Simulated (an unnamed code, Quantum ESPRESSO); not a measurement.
# Cu(111), 3 layers, 2×2 cell, Se on a fcc site: simulated STM images, part 3 of 4

What would a tunnelling microscope show on Cu(111), 3 layers, 2×2 cell, Se on a fcc site at either bias?

Quantum ESPRESSO 7.5; plane-wave DFT, PBEsol, GBRV ultrasoft pseudopotentials; geometry and cross-check by the unnamed code with PAW datasets.

So far. Step 2 (Relaxation with the unnamed code): The relaxation lowers the energy by 20 meV an atom. Held were the atoms numbered 1, 2, 3 and 4; the forces quoted are those on the free ones. Step 4 (Electrostatic potential): The vacuum slopes by 19 meV/Å, alike on both sides: the field of the images of an uncorrected polar slab, so these levels are no clean work functions.

## Step 5: Non-self-consistent run on a denser mesh

An energy window needs more k-points and empty bands than the ground state, and tightly converged tails in the vacuum.

The input, nscf.in:

```
&control
  prefix = 'nscf'
  outdir = './out'
  pseudo_dir = './pseudo'
  calculation = 'nscf'
/
&system
  ibrav = 0
  nat = 13
  ntyp = 2
  ecutwfc = 40
  ecutrho = 200
  occupations = 'smearing'
  smearing = 'gaussian'
  degauss = 0.01
  nbnd = 130
/
&electrons
  conv_thr = 1e-09
  mixing_beta = 0.4
  electron_maxstep = 120
  mixing_mode = 'local-TF'
  diago_full_acc = .true.
/
ATOMIC_SPECIES
  Cu  63.5460  cu_pbesol_v1.2.uspp.F.UPF
  Se  78.9710  se_pbesol_v1.uspp.F.UPF
CELL_PARAMETERS angstrom
  5.10531096016979 0.00000000000000 0.00000000000000
  2.55265548008490 4.42132898572616 0.00000000000000
  0.00000000000000 0.00000000000000 21.16846894350000
ATOMIC_POSITIONS crystal
  Cu  0.166666666667 0.166666666667 0.354300541100
  Cu  0.166666666667 0.666666666667 0.354300541100
  Cu  0.666666666667 0.166666666667 0.354300541100
  Cu  0.666666666667 0.666666666667 0.354300541100
  Cu  0.333373478241 0.333373478241 0.452822515967
  Cu  0.333373478241 0.833253043518 0.452822515967
  Cu  0.833253043518 0.333373478241 0.452822515967
  Cu  0.833333333333 0.833333333333 0.454387866285
  Cu  -0.004556437725 -0.004556437725 0.552384682502
  Cu  -0.004556437725 0.509112875450 0.552384682502
  Cu  0.509112875450 -0.004556437725 0.552384682502
  Cu  0.500000000000 0.500000000000 0.550958584205
  Se  0.166666666667 0.166666666667 0.637113902486
K_POINTS automatic
  12 12 1 0 0 0
```

On the command line:

```console
$ cp -r out/scf.save out/nscf.save
$ cp out/scf.xml out/nscf.xml
$ OMP_NUM_THREADS=1 mpirun -n 8 pw.x -nk 1 -in nscf.in > nscf.out
```

Output:

```text
[banner, memory and clock lines left out]
Program PWSCF v.7.5 starts
[citation notice left out]

[...]
Message from routine setup:
[...]
bravais-lattice index     =            0
     lattice parameter (alat)  =       9.6476  a.u.
     unit-cell volume          =    3224.4903 (a.u.)^3
     number of atoms/cell      =           13
     number of atomic types    =            2
     number of electrons       =       234.00
     number of Kohn-Sham states=          130
     kinetic-energy cutoff     =      40.0000  Ry
     charge density cutoff     =     200.0000  Ry
     Exchange-correlation= SLA  PW   PSX  PSC
                           (   1   4  10   8   0   0   0)

[...]
PseudoPot. # 1 for Cu read from file:
     ./pseudo/cu_pbesol_v1.2.uspp.F.UPF
     Pseudo is Ultrasoft + core correction, Zval = 19.0
     Generated by new atomic code, or converted to UPF format
     Using radial grid of  867 points,  6 beta functions with:
                l(1) =   0
                l(2) =   0
                l(3) =   1
                l(4) =   1
                l(5) =   2
                l(6) =   2
     Q(r) pseudized with  8 coefficients,  rinner =    1.150   1.150   1.150
                                                       1.150   1.150

     PseudoPot. # 2 for Se read from file:
     ./pseudo/se_pbesol_v1.uspp.F.UPF
     Pseudo is Ultrasoft + core correction, Zval =  6.0
     Generated by new atomic code, or converted to UPF format
     Using radial grid of  877 points,  6 beta functions with:
                l(1) =   0
                l(2) =   0
                l(3) =   1
                l(4) =   1
                l(5) =   2
                l(6) =   2
     Q(r) pseudized with  8 coefficients,  rinner =    1.300   1.300   1.300
                                                       1.300   1.300

     atomic species   valence    mass     pseudopotential
     Cu               19.00    63.54600     Cu( 1.00)
     Se                6.00    78.97100     Se( 1.00)

      6 Sym. Ops. (no inversion) found ( 4 have fractional translation)

[...]
number of k points=    19  Gaussian smearing, width (Ry)=  0.0100
[...]
Dense  grid:   154105 G-vectors     FFT dimensions: (  48,  48, 192)

     Smooth grid:   110243 G-vectors     FFT dimensions: (  40,  40, 162)

     The potential is recalculated from file :
     ./out/nscf.save/charge-density

     negative rho (up, down):  4.344E-04 0.000E+00
     Starting wfcs are  160 randomized atomic wfcs

     Band Structure Calculation
     Davidson diagonalization with overlap
     c_bands:  1 eigenvalues not converged
     c_bands:  1 eigenvalues not converged
     c_bands:  2 eigenvalues not converged
     c_bands:  1 eigenvalues not converged
     c_bands:  1 eigenvalues not converged
     c_bands:  1 eigenvalues not converged
     c_bands:  1 eigenvalues not converged

     ethr =  4.27E-13,  avg # of iterations =113.2

     End of band structure calculation

          k = 0.0000 0.0000 0.0000 ( 13797 PWs)   bands (ev):

  -110.5864-110.5047-110.4968-110.4968-110.4604-110.4533-110.4533-110.2598
  -110.2178-110.2111-110.2111-110.1609 -68.1615 -68.1350 -68.1350 -68.1158
   -68.0903 -68.0903 -68.0657 -68.0526 -68.0526 -68.0240 -68.0196 -68.0154
   -68.0154 -67.9903 -67.9903 -67.9871 -67.9780 -67.9780 -67.9774 -67.9719
   -67.9719 -67.8569 -67.8569 -67.8292 -67.7873 -67.7873 -67.7758 -67.7562
   -67.7529 -67.7529 -67.7358 -67.7358 -67.7069 -67.7006 -67.7006 -67.6704
   -11.2397  -6.9442  -4.9924  -3.5765  -3.1244  -3.0591  -3.0591  -3.0046
    -3.0046  -2.9083  -2.6493  -2.5288  -2.5288  -2.4422  -2.4422  -2.4034
    -1.9502  -1.9308  -1.9308  -1.4255  -1.4255  -1.4213  -1.3552  -1.3552
    -1.3464  -1.2448  -1.2178  -1.2178  -1.0822  -1.0822  -1.0367  -1.0138
    -1.0069  -1.0069  -0.9408  -0.9408  -0.7132  -0.6799  -0.6799  -0.4515
    -0.4460  -0.4460  -0.3310  -0.3310  -0.2157  -0.2157  -0.0767  -0.0678
    -0.0678   0.0430   0.0599   0.0599   0.1225   0.1225   0.1449   0.1726
     0.1808   0.1808   0.2382   0.2820   0.2820   0.4063   0.4063   0.4230
     0.6953   0.6953   0.7797   1.6844   1.9498   1.9498   2.3083   2.8901
     2.8901   3.1100   3.2341   3.2341   4.6828   6.1816   6.1816   6.2678
     6.3957   6.8359

          k = 0.0000 0.0962 0.0000 ( 13815 PWs)   bands (ev):

  -110.5864-110.5046-110.4970-110.4968-110.4603-110.4534-110.4533-110.2598
  -110.2178-110.2112-110.2111-110.1609 -68.1611 -68.1347 -68.1344 -68.1154
   -68.0905 -68.0901 -68.0646 -68.0524 -68.0522 -68.0237 -68.0201 -68.0159
   -68.0150 -67.9908 -67.9904 -67.9872 -67.9788 -67.9786 -67.9777 -67.9724
   -67.9719 -67.8563 -67.8557 -67.8282 -67.7882 -67.7872 -67.7762 -67.7561
   -67.7542 -67.7532 -67.7360 -67.7359 -67.7068 -67.7007 -67.7006 -67.6704
   -11.2343  -6.8914  -4.9472  -3.5382  -3.1452  -3.0800  -3.0501  -3.0010
    -2.9815  -2.8904  -2.6338  -2.5191  -2.5086  -2.4298  -2.4221  -2.3743
    -1.9494  -1.9222  -1.9218  -1.4587  -1.4493  -1.4148  -1.3612  -1.3394
    -1.3295  -1.2777  -1.2260  -1.1985  -1.0925  -1.0878  -1.0659  -1.0237
    -1.0099  -0.9814  -0.9485  -0.9227  -0.7631  -0.7128  -0.6842  -0.4783
    -0.4687  -0.4488  -0.3500  -0.3463  -0.2710  -0.2148  -0.1669  -0.0818
    -0.0116   0.0300   0.0375   0.0495   0.0622   0.1053   0.1229   0.1347
     0.1616   0.1743   0.2126   0.2225   0.2579   0.3502   0.3548   0.3892
     0.5882   0.7369   0.9022   1.5241   1.7825   1.8992   2.2722   2.6290
     2.8379   3.2972   3.5442   3.7204   4.7787   6.2504   6.2944   6.3289
     6.4962   6.8782

[...]
the Fermi energy is     1.7315 ev
     (compare with:     1.7508 eV, computed in scf)

[...]
```

Numbers from this step:

```
Fermi energy : 1.732 eV
```

## Step 6: States from -0.5 to 0 eV

plot_num = 10 sums |ψ|² between emin and emax. In the Tersoff-Hamann picture the current is taken as proportional to this sum, best at low bias; filled states show at negative sample bias.

The input, ildos0.in:

```
&inputpp
  prefix = 'nscf'
  outdir = './out'
  filplot = 'ildos0.dat'
  plot_num = 10
  emin = 1.2315
  emax = 1.7315
/
```

On the command line:

```console
$ OMP_NUM_THREADS=1 mpirun -n 8 pp.x -in ildos0.in > ildos0.out
```

Output:

```text
[banner, memory and clock lines left out]
Program POST-PROC v.7.5 starts

          URL

     ./out/nscf.save/

     IMPORTANT: XC functional enforced from input :
     Exchange-correlation= PBESOL
                           (   1   4  10   8   0   0   0)
     Any further DFT definition will be discarded
     Please, verify this is what you really want

     negative rho (up, down):  4.344E-04 0.000E+00

     Calling punch_plot, plot_num =  10
     Writing data to file  ildos0.dat
     Message from routine chdens:
     namelist plot not found or invalid, exiting
```

Numbers from this step:

```
decay constant κ of the states from -0.5 to 0 eV (the density falls as exp(−2κz)) : 1.312 Å⁻¹
```

Window -0.5 to 0 eV. Table of planar mean of the window's density by height over the top atom:

| height over the top atom (Å) | planar mean of the window's density (e/Å³) |
| --- | --- |
| 1.50 | 0.00129 |
| 1.70 | 7.8e-4 |
| 1.90 | 4.7e-4 |
| 2.10 | 2.8e-4 |
| 2.30 | 1.7e-4 |
| 2.50 | 9.8e-5 |
| 2.70 | 5.8e-5 |
| 2.90 | 3.4e-5 |
| 3.10 | 2.0e-5 |
| 3.30 | 1.2e-5 |
| 3.50 | 7.1e-6 |
| 3.70 | 4.2e-6 |
| 3.90 | 2.5e-6 |
| 4.10 | 1.5e-6 |
| 4.30 | 8.7e-7 |
| 4.50 | 5.1e-7 |
| 4.70 | 3.1e-7 |
| 4.90 | 1.9e-7 |

Density over a1 and a2. Window -0.5 to 0 eV about the Fermi level; constant height, 2.5 Å over the top atom.

Ten even steps from '_' (0.20 × 1e-4 e/Å³) to '@' (3.58 × 1e-4 e/Å³), each cell a mean:
```
::::--====++++******++++==----::......__________________....
....::::--==============----::::......____________________..
__......::::--------------::::::....________________________
______......::::::::::::::::........________________________
__________........................__________________________
________________..............______________________________
____________________________________________________________
____________________________________________________________
..____________________________________________________......
..........______________________________________............
::::::::......________________________________........::::::
--------::::::....__________________________......::::::----
========------::::....______________________......::------==
++++++++++====--::::....____________________....::::--====++
**######****++====--::::..__________________....::::--==++++
####%%%%%%####**++==--::::....______________....::::--==++**
##%%%%@@@@@@%%##**++==--::::....______________....::--==++**
##%%@@@@@@@@@@%%##**++==--::::..______________....::::--==++
**##%%@@@@@@@@@@%%##**++==--::....______________....::--==++
++**##%%@@@@@@@@%%%%**++==--::::....______________....::--==
==++**####%%%%%%%%##****++==--::....________________....::--
----==++**##########**++====--::....__________________....::
```
Columns: a1 from 0 to 0.979; rows upwards: a2 from 0 to 0.979.

Density of the states in the window in the ca plane at fractional y = 0.167, with atoms of Cu and Se within 0.2 Å of it.

Ten steps, logarithmic in the rise over the least value, from '0' (0.00 Å⁻³) to '9' (0.28 Å⁻³), each cell a mean:
```
00112232222222232112212344332100000000000000
00112233222222222112322222211000000000000000
00112333332122222212221111110000000000000000
00112346753122222222221100000000000000000000
00113457973122222222211100000000000000000000
00112345652122222222221110000000000000000000
00112333332122222212221111110000000000000000
00112232222222222112222233221000000000000000
00112232222222232112212455432100000000000000
00112333421222222111124555543110000000000000
00112346852122322111135555553210000000000000
00123457972123322111135477553210000000000000
00112345741122222111135554553210000000000000
00112333321222222111024555543100000000000000
```
Columns run along c (16.0 Å, from fractional 0.22 to 0.97 of the cell), rows up along a (5.1 Å). Atoms in or near the plane, at fractional coordinates: Cu at (0.35, 0.17), Cu at (0.35, 0.67), Se at (0.64, 0.17).

Shared out to the nearest atoms, the density of the states in the window has 85 % on Cu; its largest share on one atom is 15 % (Se13), and it takes 10 of the 13 atoms to pass 80 %.

## Step 7: States from 0 to 0.5 eV

The input, ildos1.in:

```
&inputpp
  prefix = 'nscf'
  outdir = './out'
  filplot = 'ildos1.dat'
  plot_num = 10
  emin = 1.7315
  emax = 2.2315
/
```

On the command line:

```console
$ OMP_NUM_THREADS=1 mpirun -n 8 pp.x -in ildos1.in > ildos1.out
```

Numbers from this step:

```
corrugation, 0 to 0.5 eV, current set at 3.5 Å                                   : 0.9735 Å
decay constant κ of the states from 0 to 0.5 eV (the density falls as exp(−2κz)) : 1.264 Å⁻¹
```

Window 0 to 0.5 eV. Table of planar mean of the window's density by height over the top atom:

| height over the top atom (Å) | planar mean of the window's density (e/Å³) |
| --- | --- |
| 1.50 | 9.8e-4 |
| 1.70 | 6.0e-4 |
| 1.90 | 3.6e-4 |
| 2.10 | 2.2e-4 |
| 2.30 | 1.3e-4 |
| 2.50 | 7.9e-5 |
| 2.70 | 4.8e-5 |
| 2.90 | 2.9e-5 |
| 3.10 | 1.7e-5 |
| 3.30 | 1.1e-5 |
| 3.50 | 6.4e-6 |
| 3.70 | 3.8e-6 |
| 3.90 | 2.3e-6 |
| 4.10 | 1.4e-6 |
| 4.30 | 8.4e-7 |
| 4.50 | 5.5e-7 |
| 4.70 | 3.6e-7 |
| 4.90 | 2.2e-7 |

Density over a1 and a2. Window 0 to 0.5 eV about the Fermi level; constant height, 2.5 Å over the top atom.

Ten even steps from '_' (0.16 × 1e-4 e/Å³) to '@' (2.85 × 1e-4 e/Å³), each cell a mean:
```
::::--====++********++++====--::::....__________________....
..::::----================----::::....____________________..
__....::::::--------------::::::......______________________
____........::::::::::::::::::......________________________
__________........................__________________________
________________..............______________________________
____________________________________________________________
____________________________________________________________
....________________________________________________........
..........______________________________________............
::::::::........______________________________......::::::::
--------::::::....__________________________......::::------
==========----::::....______________________....::::----====
++****++++====----::....____________________....::::--====++
**########**++++==--::::....________________....::::--==++**
####%%%%%%%%##**++==--::::....______________....::::--==++**
##%%@@@@@@@@%%##**++==--::::....______________....::--==++**
##%%@@@@@@@@@@%%%%##++==--::::....____________....::----==**
**##%%@@@@@@@@@@%%##**++==--::....______________....::--==++
++**##%%@@@@@@@@%%%%##**==----::....______________....::--==
==++**####%%%%%%%%####**++==--::....______________....::::--
--====++**##########**++++==--::::....________________....::
```
Columns: a1 from 0 to 0.979; rows upwards: a2 from 0 to 0.979.

Density over a1 and a2. Window 0 to 0.5 eV about the Fermi level; constant height, 3.5 Å over the top atom.

Values in units of 1e-5 e/Å³, 12 rows by 16 columns, each cell a mean:
```
0.7 0.9 0.9 1.1 1.2 1.1 1.0 0.9 0.7 0.5 0.4 0.3 0.3 0.3 0.4 0.5
0.5 0.6 0.7 0.7 0.8 0.8 0.8 0.7 0.6 0.6 0.4 0.4 0.3 0.3 0.3 0.3
0.3 0.3 0.4 0.5 0.6 0.6 0.6 0.5 0.5 0.4 0.3 0.3 0.3 0.3 0.3 0.3
0.4 0.3 0.3 0.4 0.4 0.3 0.3 0.4 0.3 0.3 0.3 0.3 0.3 0.3 0.3 0.3
0.4 0.4 0.3 0.4 0.4 0.3 0.3 0.3 0.3 0.4 0.4 0.3 0.4 0.4 0.5 0.4
0.7 0.7 0.5 0.4 0.4 0.3 0.3 0.3 0.3 0.3 0.3 0.3 0.5 0.5 0.6 0.6
0.9 0.9 0.8 0.7 0.6 0.4 0.3 0.3 0.3 0.3 0.3 0.4 0.5 0.7 0.8 0.9
1.2 1.2 1.1 1.0 0.8 0.7 0.5 0.3 0.3 0.3 0.3 0.4 0.6 0.8 0.9 1.0
1.4 1.6 1.5 1.3 1.1 0.9 0.7 0.5 0.4 0.4 0.4 0.4 0.5 0.8 0.9 1.2
1.4 1.6 1.6 1.6 1.4 1.1 0.9 0.7 0.5 0.4 0.4 0.3 0.5 0.7 0.9 1.1
1.2 1.5 1.6 1.6 1.6 1.3 1.0 0.8 0.6 0.4 0.4 0.4 0.4 0.5 0.7 0.9
0.9 1.1 1.4 1.4 1.4 1.3 1.0 0.9 0.7 0.5 0.3 0.3 0.3 0.4 0.6 0.7
```
Columns: a1 from 0 to 0.979; rows upwards: a2 from 0 to 0.979.

Tip height over the top atom over a1 and a2. Window 0 to 0.5 eV about the Fermi level; constant current, set by the mean density at 3.5 Å.

Values in Å, 12 rows by 16 columns, each cell a mean:
```
3.50 3.59 3.65 3.70 3.71 3.69 3.65 3.59 3.54 3.44 3.28 3.18 3.17 3.18 3.25 3.43
3.35 3.46 3.53 3.59 3.61 3.61 3.59 3.57 3.48 3.41 3.29 3.17 3.10 3.09 3.13 3.25
3.22 3.26 3.34 3.39 3.43 3.46 3.45 3.43 3.37 3.33 3.25 3.20 3.16 3.08 3.11 3.17
3.22 3.20 3.24 3.26 3.28 3.32 3.30 3.31 3.30 3.25 3.23 3.21 3.21 3.20 3.19 3.23
3.34 3.33 3.27 3.23 3.23 3.20 3.17 3.16 3.14 3.23 3.23 3.23 3.29 3.34 3.32 3.33
3.51 3.49 3.42 3.35 3.28 3.20 3.14 3.06 3.08 3.12 3.22 3.29 3.34 3.45 3.50 3.53
3.64 3.60 3.61 3.54 3.45 3.34 3.25 3.12 3.08 3.07 3.24 3.34 3.42 3.53 3.60 3.61
3.73 3.73 3.72 3.68 3.60 3.50 3.37 3.27 3.17 3.14 3.21 3.33 3.44 3.55 3.64 3.69
3.77 3.81 3.79 3.76 3.72 3.63 3.52 3.42 3.29 3.23 3.24 3.32 3.42 3.55 3.64 3.71
3.79 3.83 3.83 3.83 3.78 3.72 3.63 3.53 3.37 3.28 3.22 3.25 3.35 3.50 3.62 3.70
3.73 3.80 3.83 3.83 3.81 3.77 3.68 3.60 3.49 3.37 3.24 3.23 3.29 3.44 3.56 3.63
3.64 3.70 3.77 3.80 3.78 3.76 3.69 3.63 3.52 3.40 3.28 3.20 3.20 3.30 3.43 3.53
```
Columns: a1 from 0 to 0.979; rows upwards: a2 from 0 to 0.979.

(Continued in part 4 of 4.)

[Logs are printed without paths, hosts, clocks, repeated set-up lines and the standing remarks that a program may print on its own settings, such as how far it seeks lower states.]

[Hosts, paths, dates, database ids (printed as entryN), source tags and the programs' standing remarks are cut or masked in the printed files.]

[Maps of the electrostatic potential energy from the unnamed code leave out the sawtooth potential of an applied field or a dipole correction, so their vacuum need not be flat; planar profiles and work functions include it.]
